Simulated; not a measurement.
Entries from a set of simulations; values are calculated unless marked as measured.

**Cr in Al(100), 2x2: scattering by a point defect**

The cell holds 48 atoms: 47 Al and 1 Cr. Cell: a = 5.725 Å, b = 5.725 Å, c = 24.288 Å, α = 90.0°, β = 90.0°, γ = 90.0°. It derives from Al. Regions: lead, 24 atoms (24 Al); scattering region, 24 atoms (23 Al and 1 Cr). The structure is stacked along c, and the current runs across the ab planes.

| Property | Result |
| --- | --- |
| method | plane-wave DFT, PBE, PAW files, collinear spin; relaxation with the lead's layers held; PAW set soft_1 (and 2 further levels or steps) |
| program | unnamed code |
| settings of one run | cutoff 420 eV, 4×4×1 k-mesh, Fermi-Dirac occupations, smearing width 0.1 eV, face Al(100), defect Cr, site substitutional, lateral cell 2x2, PAW set soft 1, starting moments on Cr, summing to 2.5 μB |
| cost | 3 runs, 9.1 min in all on 4 threads of Intel Xeon Platinum 8488C (Sapphire Rapids), shared host (the runs of this entry) |
| notes | The run is spin-polarised, with a total moment of 1.90 μB a cell (absolute 3.44). The program’s warnings: symmetry narrowed by constraints. One magnetic start was tried, and the two spins conduct in parallel without mixing. |
| share of channels that pass, rigid | 0.698 |
| area resistance, rigid | 0.291 fΩ m² |
| resistivity per at.% from the area resistance, times 3/4, rigid | 4.32 µΩ cm |
| share of channels that pass, relaxed | 0.688 |
| area resistance, relaxed | 0.310 fΩ m² |
| resistivity per at.% from the area resistance, times 3/4, relaxed | 4.59 µΩ cm |

The plane of defects adds 0.31 fΩ m². Scaled to one atomic per cent that is 6.1 µΩ cm as it stands and 4.6 with the factor 3/4 for isotropic scattering on a spherical Fermi surface; with the reflection in place of the resistance taken as linear in the density it would be 3.2. These are rough estimates of the dilute value, not bounds. One Cr in each 2x2 cell reflects 31 % of the lead's channels.

[Hosts, paths, dates, database ids (printed as entryN), source tags and the programs' standing remarks are cut or masked in the printed files.]
